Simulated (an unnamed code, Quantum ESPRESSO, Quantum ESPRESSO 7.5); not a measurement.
**Charging 1T-TiSSe, 1 layer**

Wanted: the capacitance of 1T-TiSSe, 1 layer by the effective screening medium.

Program: Quantum ESPRESSO 7.5. Level of theory: plane-wave DFT, PBE, GBRV ultrasoft pseudopotentials (geometry by the unnamed code with PAW datasets; geometry under PBE). Results are calculated unless marked as measured.

### Step 1. Starting point

The cell holds 3 atoms: 1 Se, 1 Ti and 1 S. Its edges and angles: a = 3.475 Å, b = 3.475 Å, c = 19.255 Å, α = 90.0°, β = 90.0°, γ = 120.0°. It derives from TiSSe. Vacuum lies along c.

This sheet is a model structure: its symmetry is held, and its stability is not tested here.

### Step 2. Relaxation with the unnamed code

A relaxation in the unnamed code fixes the structure of this slab for the runs on it.

input.yaml reads:

```yaml
crystal:
  lattice:
    - [3.475, 0.0, 0.0]
    - [-1.7375, 3.0094382782, 0.0]
    - [0.0, 0.0, 19.2548114502]
  atoms:
    - { symbol: Se, position: [0.6666666667, 0.3333333333, 0.4154805681] }
    - { symbol: Ti, position: [0.0, 0.0, 0.5061870938] }
    - { symbol: S, position: [0.3333333333, 0.6666666667, 0.5845194319] }
kpoints:
  mp_grid: { grid: [12, 12, 1] }
hamiltonian:
  xc: pbe
scf:
  occupations: { method: fermi_dirac, width: 0.05 }
  convergence: { dr2_threshold: 1.0e-08 }
efield:
  axis: 3
  dipole_correction: true
  ramp_position: 0.97
  ramp_width: 0.04
relax:
  f_tol: 0.01
  cell: { fix: [c, alpha, beta] }
output:
  write_potential: true
  write_density: true
  volumetric_format: npy
```

Started as:

```bash
$ dft run input.yaml --threads 4 --pin off --max-ram 8192MiB --backend cpu --events-out ev --progress --plain --runs-dir out
```

Numbers of over 12 decimals in the logs are rounded to 6 here.

What it wrote:

```text
Warning: relax.cell: scf.convergence.dr2_threshold = 1e-8 eV is looser than the 3e-10 eV advised for a relaxation that steers and ends on the stress (1e-10 eV for each atom of the cell: 3). What an SCF threshold leaves in a stress goes as its square root, and in the free energy as the threshold itself, and one threshold admits the most on a small cell: [figures from the program's tests cut] Set scf.convergence.dr2_threshold to 3e-10 eV or tighter. The threshold is an SCF's pass mark: one that does not reach it within its budget of iterations ends unconverged, or closes short of it on a stop that the run arms, and scf.convergence.dr2_threshold's page says what that costs each kind of run
Engine: dft, aarch64-unknown-linux-gnu
Pseudopotentials: kind: paw
Pseudopotential: Se, paw, valence charge 16, recommended cutoff 420 eV (normal), Se.paw
Pseudopotential: Ti, paw, valence charge 12, recommended cutoff 420 eV (normal), Ti.paw
Pseudopotential: S, paw, valence charge 6, recommended cutoff 420 eV (normal), S.paw
Functional definition: PBE
  parameter kappa = 0.804
  parameter beta = 0.066725
  exchange = pbe_x(kappa = kappa, mu = beta*pi^2/3)
  correlation = pbe_c(beta = beta)
Crystal: 3 atoms, lattice volume = 201.363 Å³
Basis set: ecut = 420 eV, 3947 PW (Γ), exchange–correlation on 48×48×270 points (8 copies of the dense FFT grid, shifted against one another)
Bands: 21, of which v1, the nominal top of the filled ones, is band 17 counted from 1 (16 counted from 0)
Symmetry: 6 space group operations
Space group: P3m1 (ITA 156), of the structure as read, at distance tolerance 5.9e-5 Å
k-points: 19 of 144 (time reversal used)
Non-local potential: Se, projectors of the file, l = 0: 2, l = 1: 2, l = 2: 3, l = 3: 1
Non-local potential: Ti, projectors of the file, l = 0: 3, l = 1: 2, l = 2: 3, l = 3: 1
Non-local potential: S, projectors of the file, l = 0: 2, l = 1: 2, l = 2: 2
PAW form: soft (Blöchl's): semilocal exchange-correlation on the pseudo side does not see the compensation charge
PAW one-centre angular grid: Se, 590 points (default); XC on 64 Gauss nodes
PAW one-centre angular grid: Ti, 590 points (default); XC on 64 Gauss nodes
PAW one-centre angular grid: S, 110 points (default); XC on 64 Gauss nodes
Initial density: superposition of atomic densities (neutral atoms: chi_scale 0, normalization atom), corrected by the library's trained network
Initial wavefunctions: pseudopotential atomic-orbital guess
Functional: x = pbe(κ = 0.804, μ = 0.219515), c = pbe(β = 0.066725)
SCF iter   1: F=—  HF=-8874.259629 eV  |F-HF|=—  |Δ(HF+E_count)|=         —  Δρ=2.37e-3  dr2=1.21e-1  ethr=1.77e-3  p=-0.045 e·Å  D=-4.02e-2 V/Å  ΔV_dip=0.77 eV  dr2_dipole=3.60e-2  V_vac-E_F(+/−)=6.01/5.24 eV  ⟨swp⟩=7.8  Hψ=2082  notcnv=0
efield: sawtooth ramp at fractional position 0.9700 (set: `efield.ramp_position`, or a place that a band, a saddle search or an elastic batch's reference lends), width 0.0400; the density the first Hamiltonian is built on has a dipole p = -0.045 e·Å; the dipole correction subtracts the counter field D = -4.02e-2 V/Å, which shifts the + side's vacuum level by +0.77 eV against the − side's; the planar-averaged density in the ramp window peaks in size at 4.7e-5 e/Å³
preconditioner: auto → LDOS  [metal: Δε(μ)=0.048 eV  Ē_g=6.467 eV  σ=0.050 eV  W_gap=0.23  n_scr=12 (ndim 8)  ℏωp=10.5 eV  f_vac=0.651  D(μ)=1.10/eV (n_scr^D=6)  β→1.0]
SCF iter   2: F=—  HF=-8874.269278 eV  |F-HF|=—  |Δ(HF+E_count)|=   9.65e-3  Δρ=3.45e-3  dr2=2.04e-1  ethr=3.56e-4  p=0.011 e·Å  D=9.64e-3 V/Å  ΔV_dip=-0.19 eV  dr2_dipole=5.84e-2  V_vac-E_F(+/−)=5.56/5.75 eV  ⟨swp⟩=2.5  Hψ=670  notcnv=0
SCF iter   3: F=—  HF=-8874.251417 eV  |F-HF|=—  |Δ(HF+E_count)|=   1.79e-2  Δρ=1.13e-3  dr2=2.08e-2  ethr=3.56e-4  p=-0.011 e·Å  D=-9.64e-3 V/Å  ΔV_dip=0.19 eV  dr2_dipole=6.31e-3  V_vac-E_F(+/−)=5.66/5.48 eV  ⟨swp⟩=2.0  Hψ=532  notcnv=0
SCF iter   4: F=—  HF=-8874.249382 eV  |F-HF|=—  |Δ(HF+E_count)|=   2.03e-3  Δρ=2.01e-4  dr2=1.57e-4  ethr=6.12e-5  p=-0.021 e·Å  D=-1.89e-2 V/Å  ΔV_dip=0.36 eV  dr2_dipole=4.56e-6  V_vac-E_F(+/−)=5.74/5.38 eV  ⟨swp⟩=2.0  Hψ=469  notcnv=0
SCF iter   5: F=—  HF=-8874.249469 eV  |F-HF|=—  |Δ(HF+E_count)|=   8.69e-5  Δρ=3.96e-5  dr2=2.34e-6  ethr=4.61e-7  p=-0.020 e·Å  D=-1.84e-2 V/Å  ΔV_dip=0.35 eV  dr2_dipole=1.76e-7  V_vac-E_F(+/−)=5.73/5.37 eV  ⟨swp⟩=2.0  Hψ=547  notcnv=0
SCF iter   6: F=—  HF=-8874.249532 eV  |F-HF|=—  |Δ(HF+E_count)|=   6.32e-5  Δρ=1.40e-5  dr2=5.80e-7  ethr=6.87e-9  p=-0.021 e·Å  D=-1.84e-2 V/Å  ΔV_dip=0.36 eV  dr2_dipole=5.36e-10  V_vac-E_F(+/−)=5.73/5.37 eV  ⟨swp⟩=2.1  Hψ=710  notcnv=0
SCF iter   7: F=—  HF=-8874.249533 eV  |F-HF|=—  |Δ(HF+E_count)|=   5.96e-7  Δρ=3.63e-6  dr2=1.90e-8  ethr=1.71e-9  p=-0.020 e·Å  D=-1.84e-2 V/Å  ΔV_dip=0.35 eV  dr2_dipole=5.07e-10  V_vac-E_F(+/−)=5.73/5.37 eV  ⟨swp⟩=3.0  Hψ=780  notcnv=0
SCF iter   8: F=-8874.249533 eV  HF=-8874.249533 eV  |F-HF|=1.24e-8  |Δ(HF+E_count)|=   7.28e-8  Δρ=8.84e-7  dr2=1.81e-9  ethr=2.94e-11  p=-0.020 e·Å  D=-1.84e-2 V/Å  ΔV_dip=0.35 eV  dr2_dipole=6.09e-11  V_vac-E_F(+/−)=5.73/5.37 eV  ⟨swp⟩=9.0  Hψ=2454  notcnv=0
SCF 1 converged in 8 iterations: F = -8874.249533 eV  dr2 = 1.81e-9
  greatest PAW one-centre occupation: 1.000 electrons in one spin orbital (limit 2), on the Se atom at site 0 (counted from 0), in its partial waves of l = 2
relax step   1: F+E_penalty+E_count = -8874.24953302 eV  Δ(F+E_penalty+E_count) = +0.000e0 eV  max|allowed force component| = 1.592e0 eV/Å  Δτ_max = 0.0000 Å  P = -2.247 GPa  Ω = 201.363 Å³  fix = [c, alpha, beta]  reactions: c -3.616 GPa  (8 SCF iters, accepted)
Crystal: 3 atoms, lattice volume = 201.471 Å³
Initial density: handed on by an earlier stage of this run
Initial wavefunctions: those handed on with the density
iter 1 solved again at ethr=8.02e-4 eV; its pass at ethr=3.10e-3 eV (dr2=2.73e-1 eV) is discarded
SCF iter   1: F=—  HF=-8874.473286 eV  |F-HF|=—  |Δ(HF+E_count)|=         —  Δρ=7.31e-3  dr2=2.82e-1  ethr=8.02e-4  p=-0.021 e·Å  D=-1.84e-2 V/Å  ΔV_dip=0.35 eV  dr2_dipole=3.21e-3  V_vac-E_F(+/−)=5.86/5.50 eV  ⟨swp⟩=1.2  Hψ=2393  notcnv=0
[...]
SCF iter   6: F=—  HF=-8874.466473 eV  |F-HF|=—  |Δ(HF+E_count)|=   5.34e-5  Δρ=1.71e-5  dr2=5.09e-7  ethr=1.60e-8  p=-0.007 e·Å  D=-5.99e-3 V/Å  ΔV_dip=0.12 eV  dr2_dipole=5.91e-8  V_vac-E_F(+/−)=5.55/5.43 eV  ⟨swp⟩=2.6  Hψ=695  notcnv=0
SCF iter   7: F=—  HF=-8874.466473 eV  |F-HF|=—  |Δ(HF+E_count)|=   3.36e-7  Δρ=4.52e-6  dr2=2.99e-8  ethr=1.50e-9  p=-0.007 e·Å  D=-6.03e-3 V/Å  ΔV_dip=0.12 eV  dr2_dipole=4.99e-11  V_vac-E_F(+/−)=5.55/5.43 eV  ⟨swp⟩=2.3  Hψ=599  notcnv=0
SCF iter   8: F=-8874.466473 eV  HF=-8874.466473 eV  |F-HF|=4.69e-9  |Δ(HF+E_count)|=   4.63e-8  Δρ=1.10e-6  dr2=2.06e-9  ethr=2.94e-11  p=-0.007 e·Å  D=-6.03e-3 V/Å  ΔV_dip=0.12 eV  dr2_dipole=1.57e-11  V_vac-E_F(+/−)=5.55/5.43 eV  ⟨swp⟩=9.2  Hψ=2568  notcnv=0
SCF 3 converged in 8 iterations: F = -8874.466473 eV  dr2 = 2.06e-9
relax step   3: F+E_penalty+E_count = -8874.46647290 eV  Δ(F+E_penalty+E_count) = -3.261e-2 eV  max|allowed force component| = 1.675e-1 eV/Å  Δτ_max = 0.0607 Å  P = -0.123 GPa  Ω = 201.470 Å³  energy of the carried Pulay correction = -1.931e-6 eV  fix = [c, alpha, beta]  reactions: c -0.185 GPa  (8 SCF iters, accepted)
[...]
relax step   4: F+E_penalty+E_count = -8874.46798402 eV  Δ(F+E_penalty+E_count) = -1.511e-3 eV  max|allowed force component| = 5.778e-2 eV/Å  Δτ_max = 0.0087 Å  P = -0.021 GPa  Ω = 201.491 Å³  energy of the carried Pulay correction = -2.302e-6 eV  fix = [c, alpha, beta]  reactions: c -0.042 GPa  (7 SCF iters, accepted)
[...]
relax step   5: F+E_penalty+E_count = -8874.46815014 eV  Δ(F+E_penalty+E_count) = -1.661e-4 eV  max|allowed force component| = 1.379e-3 eV/Å  Δτ_max = 0.0038 Å  P = +0.004 GPa  Ω = 201.609 Å³  energy of the carried Pulay correction = -4.424e-6 eV  fix = [c, alpha, beta]  reactions: c +0.002 GPa  (7 SCF iters, accepted)
Initial wavefunctions: pseudopotential atomic-orbital guess (no wavefunctions were taken with the density)
iter 1 solved again at ethr=1.13e-7 eV; its pass at ethr=3.10e-3 eV (dr2=3.84e-5 eV) is discarded
SCF iter   1: F=—  HF=-8874.467253 eV  |F-HF|=—  |Δ(HF+E_count)|=         —  Δρ=5.93e-5  dr2=1.64e-7  ethr=1.13e-7  p=-0.003 e·Å  D=-3.03e-3 V/Å  ΔV_dip=0.06 eV  dr2_dipole=3.17e-10  V_vac-E_F(+/−)=5.49/5.44 eV  ⟨swp⟩=4.1  Hψ=3313  notcnv=0
efield: sawtooth ramp at fractional position 0.9700 (set: `efield.ramp_position`, or a place that a band, a saddle search or an elastic batch's reference lends), width 0.0400; the density the first Hamiltonian is built on has a dipole p = -0.003 e·Å; the dipole correction subtracts the counter field D = -3.03e-3 V/Å, which shifts the + side's vacuum level by +0.06 eV against the − side's; the planar-averaged density in the ramp window peaks in size at 5.5e-6 e/Å³
preconditioner: auto → LDOS  [insulator: Δε(μ)=0.189 eV  Ē_g=6.814 eV  σ=0.050 eV  W_gap=0.63  n_scr=12 (ndim 8)  ℏωp=10.5 eV  f_vac=0.666  D(μ)=0.56/eV (n_scr^D=4)  ε∞_Penn≈3.4  β→1.0]
SCF iter   2: F=—  HF=-8874.468156 eV  |F-HF|=—  |Δ(HF+E_count)|=   9.03e-4  Δρ=4.87e-6  dr2=2.16e-7  ethr=4.82e-10  p=-0.003 e·Å  D=-3.04e-3 V/Å  ΔV_dip=0.06 eV  dr2_dipole=1.31e-8  V_vac-E_F(+/−)=5.49/5.44 eV  ⟨swp⟩=3.2  Hψ=849  notcnv=0
SCF iter   3: F=—  HF=-8874.468156 eV  |F-HF|=—  |Δ(HF+E_count)|=   3.82e-8  Δρ=9.13e-6  dr2=6.82e-7  ethr=4.82e-10  p=-0.003 e·Å  D=-3.00e-3 V/Å  ΔV_dip=0.06 eV  dr2_dipole=8.89e-8  V_vac-E_F(+/−)=5.49/5.44 eV  ⟨swp⟩=2.0  Hψ=521  notcnv=0  recentre
SCF iter   4: F=-8874.468156 eV  HF=-8874.468155 eV  |F-HF|=1.15e-6  |Δ(HF+E_count)|=   1.21e-6  Δρ=8.78e-7  dr2=4.31e-9  ethr=2.94e-11  p=-0.003 e·Å  D=-3.03e-3 V/Å  ΔV_dip=0.06 eV  dr2_dipole=8.95e-10  V_vac-E_F(+/−)=5.49/5.44 eV  ⟨swp⟩=9.8  Hψ=2985  notcnv=0
SCF 6 converged in 4 iterations: F = -8874.468156 eV  dr2 = 4.31e-9
relax step   6: F+E_penalty+E_count = -8874.46815581 eV  Δ(F+E_penalty+E_count) = -5.666e-6 eV  max|allowed force component| = 1.390e-3 eV/Å  Δτ_max = 0.0000 Å  P = +0.004 GPa  Ω = 201.609 Å³  fix = [c, alpha, beta]  reactions: c +0.002 GPa  stress off target by 5.54e-3 GPa on what of the cell is left free  SCF on the basis re-selected at this cell (its energy is not comparable with the rows above)  (4 SCF iters)
basis re-selected at this cell: Δ(F+E_penalty+E_count) = -5.666e-6 eV, ΔP = +0.000 GPa vs the last step (what re-selecting the basis moved, of the pressure what is left beyond the Pulay correction that the steps carried, after the strain that the cell walked since its last selection, with what the two solves' SCF thresholds leave and, on support functions, any second-order correction that the steps lacked; it is no m [...]
WARN: The input density's exchange-correlation potential varies sharply where the density is thin. Do not read a vacuum level from v_tot or v_xc, or from such a field of the output density. On a cell that repeats whose density bears no net charge and no dipole along the vacuum's axis use v_es (v_loc + v_h of the components); under efield.dipole_correction with no amplitude use v_es + v_field, which holds any external [...]
SCF converged after 4 iterations
Free energy (F): -8874.468156 eV
Harris-Foulkes:  -8874.468155 eV  (|F-HF|=1.15e-6)
Internal energy: -8874.463303 eV  (E = F + TS)
E sigma→0 (E₀):  -8874.465730 eV
Entropy (-TS):   -0.004853 eV (-1.618 meV/atom)
Fermi energy:    -1.121996 eV
Dipole field:    D = -0.002993 V/Å  (p = -0.003335 e·Å, saw-weighted, corrected)
Work function:   Φ+ = 5.4943 eV   Φ− = 5.4367 eV
Levels:          The Fermi level and band energies are counted from a zero that moves with the ramp; work functions are not
--- Per-component energies (eV) ---
  E_band       = -911.985001
  E_kinetic    = 496.631953
  E_local      = -22877.878243  (includes V_loc(G=0)·N_el)
  E_nonlocal   = -561.148721
  E_hartree    = 11146.693817
  E_xc         = -299.311971
  E_vxc        = -308.180347  (∫ρ·V_xc dr)
  E_paw        = -3557.912215  (= ΣΔE_a)
  E_vpaw       = 45.226366  (= ΣTr[D̂ρ^β])
  E_aug_tail   = -0.000483  (compensation charges beyond the density's cutoff)
  E_efield     = 0.000005  (sawtooth field / dipole correction)
  E_vefield    = -0.020382  (∫n·V_field dr)
  E_ewald      = 6778.462554
  E_smearing   = -0.004853  (= −TS)
  E_closure    = -0.000000  (closes the sum)
  Σ components = -8874.468156   (vs F -8874.468156, Δ=0.00e0)
--- Forces (eV/Å), atoms counted from 1 ---
  atom   1  Se     0.00000000     0.00000000    -0.00139899
  atom   2  Ti    -0.00000000    -0.00000000     0.00091393
  atom   3  S      0.00000000    -0.00000000     0.00045883
  max |Σ_I F_I| component: 2.62e-5 eV/Å
--- Stress (GPa, compression-positive) ---
        0.005542       0.000000       0.000000
        0.000000       0.005542       0.000000
        0.000000       0.000000       0.002344
  P = ⅓ Tr σ = 0.0045 GPa (0.045 kbar)
--- Band table (eV; the first three rows and the last of 19) ---
  k-point 0: bands = [... 13 lower, -3.8353, -2.6559, -0.7870, -0.7870, -0.7054, -0.7054, -0.1169, 2.3961]
  k-point 1: bands = [... 13 lower, -3.8155, -2.4639, -1.5801, -1.2737, -0.5288, -0.2427, 0.0962, 2.0529]
  k-point 2: bands = [... 13 lower, -3.7728, -2.7740, -2.1783, -1.7318, -0.6120, 0.1281, 0.3179, 1.5997]
  k-point 18: bands = [... 13 lower, -5.0886, -3.8517, -3.5610, -3.4321, -0.0548, 0.2463, 0.3910, 1.7174]
--- Relaxed structure (5 steps of the walk, 5 accepted, 1 SCFs on fresh bases) ---
  F+E_penalty+E_count = -8874.46815581 eV   max|allowed force component| = 1.390e-3 eV/Å   (the final SCF, on the basis selected at the relaxed cell)
  cell:  # Å, volume = 201.6091 Å³
    - [3.477124, 0.0, 0]
    - [-1.738562, 3.011278, 0]
    - [0, 0, 19.2548114502]
  atoms:
    - { symbol: Se, position: [0.666667, 0.333333, 0.422677] }
    - { symbol: Ti, position: [6.109061718095577e-19, 0, 0.507047] }
    - { symbol: S, position: [0.333333, 0.666667, 0.576463] }
```

Wall time 9.5 s (4 threads of Arm Neoverse V2, shared host); peak memory 0.51 GiB.

The steps of the relaxation:

| step | energy less that of the first step (eV) | largest force component (eV/Å) | pressure (GPa) | volume (Å³) |
| --- | --- | --- | --- | --- |
| 1 | 0.0000 | 1.5916 | -2.25 | 201.36 |
| 2 | -0.1843 | 0.8117 | 0.78 | 201.47 |
| 3 | -0.2169 | 0.1675 | -0.12 | 201.47 |
| 4 | -0.2185 | 0.0578 | -0.02 | 201.49 |
| 5 | -0.2186 | 0.0014 | 0.00 | 201.61 |
| 6* | -0.2186 | 0.0014 | 0.00 | 201.61 |

Relaxation steps marked * repeat the geometry before them on a plane-wave basis chosen anew for their cell, so energy and pressure can jump there.

| cell as run | before | after | change |
| --- | --- | --- | --- |
| a (Å) | 3.475 | 3.477 | +0.1 % |
| b (Å) | 3.475 | 3.477 | +0.1 % |

The atoms that moved most (Å, along periodic axes as changes of fractional coordinates times the final cell, across vacuum about the mean position):

| atom | dx | dy | dz | length |
| --- | --- | --- | --- | --- |
| S3 | 0.000 | 0.000 | -0.155 | 0.155 |
| Se1 | 0.000 | 0.000 | 0.139 | 0.139 |
| Ti2 | 0.000 | 0.000 | 0.017 | 0.017 |

The relaxed structure:

```
Se Ti S
1.0
     3.47712    0.00000    0.00000
    -1.73856    3.01128    0.00000
     0.00000    0.00000   19.25481
Se Ti S
1 1 1
Direct
  0.66667 0.33333 0.42268
  0.00000 0.00000 0.50705
  0.33333 0.66667 0.57646
```

This step gave:

```
free energy                     : -8874.4682 eV
energy at zero smearing         : -8874.4657 eV
smearing term TS                : 0.004853 eV
Fermi energy                    : -1.122 eV
symmetry operations             : 6
work function of the upper face : 5.494 eV
work function of the lower face : 5.437 eV
dipole along the normal         : -0.003335 e·Å
```

(Continued in part 2 of 5.)

[Logs are printed without paths, hosts, clocks, repeated set-up lines and the standing remarks that a program may print on its own settings, such as how far it seeks lower states.]

[Hosts, paths, dates, database ids (printed as entryN), source tags and the programs' standing remarks are cut or masked in the printed files.]

[Maps of the electrostatic potential energy from the unnamed code leave out the sawtooth potential of an applied field or a dipole correction, so their vacuum need not be flat; planar profiles and work functions include it.]
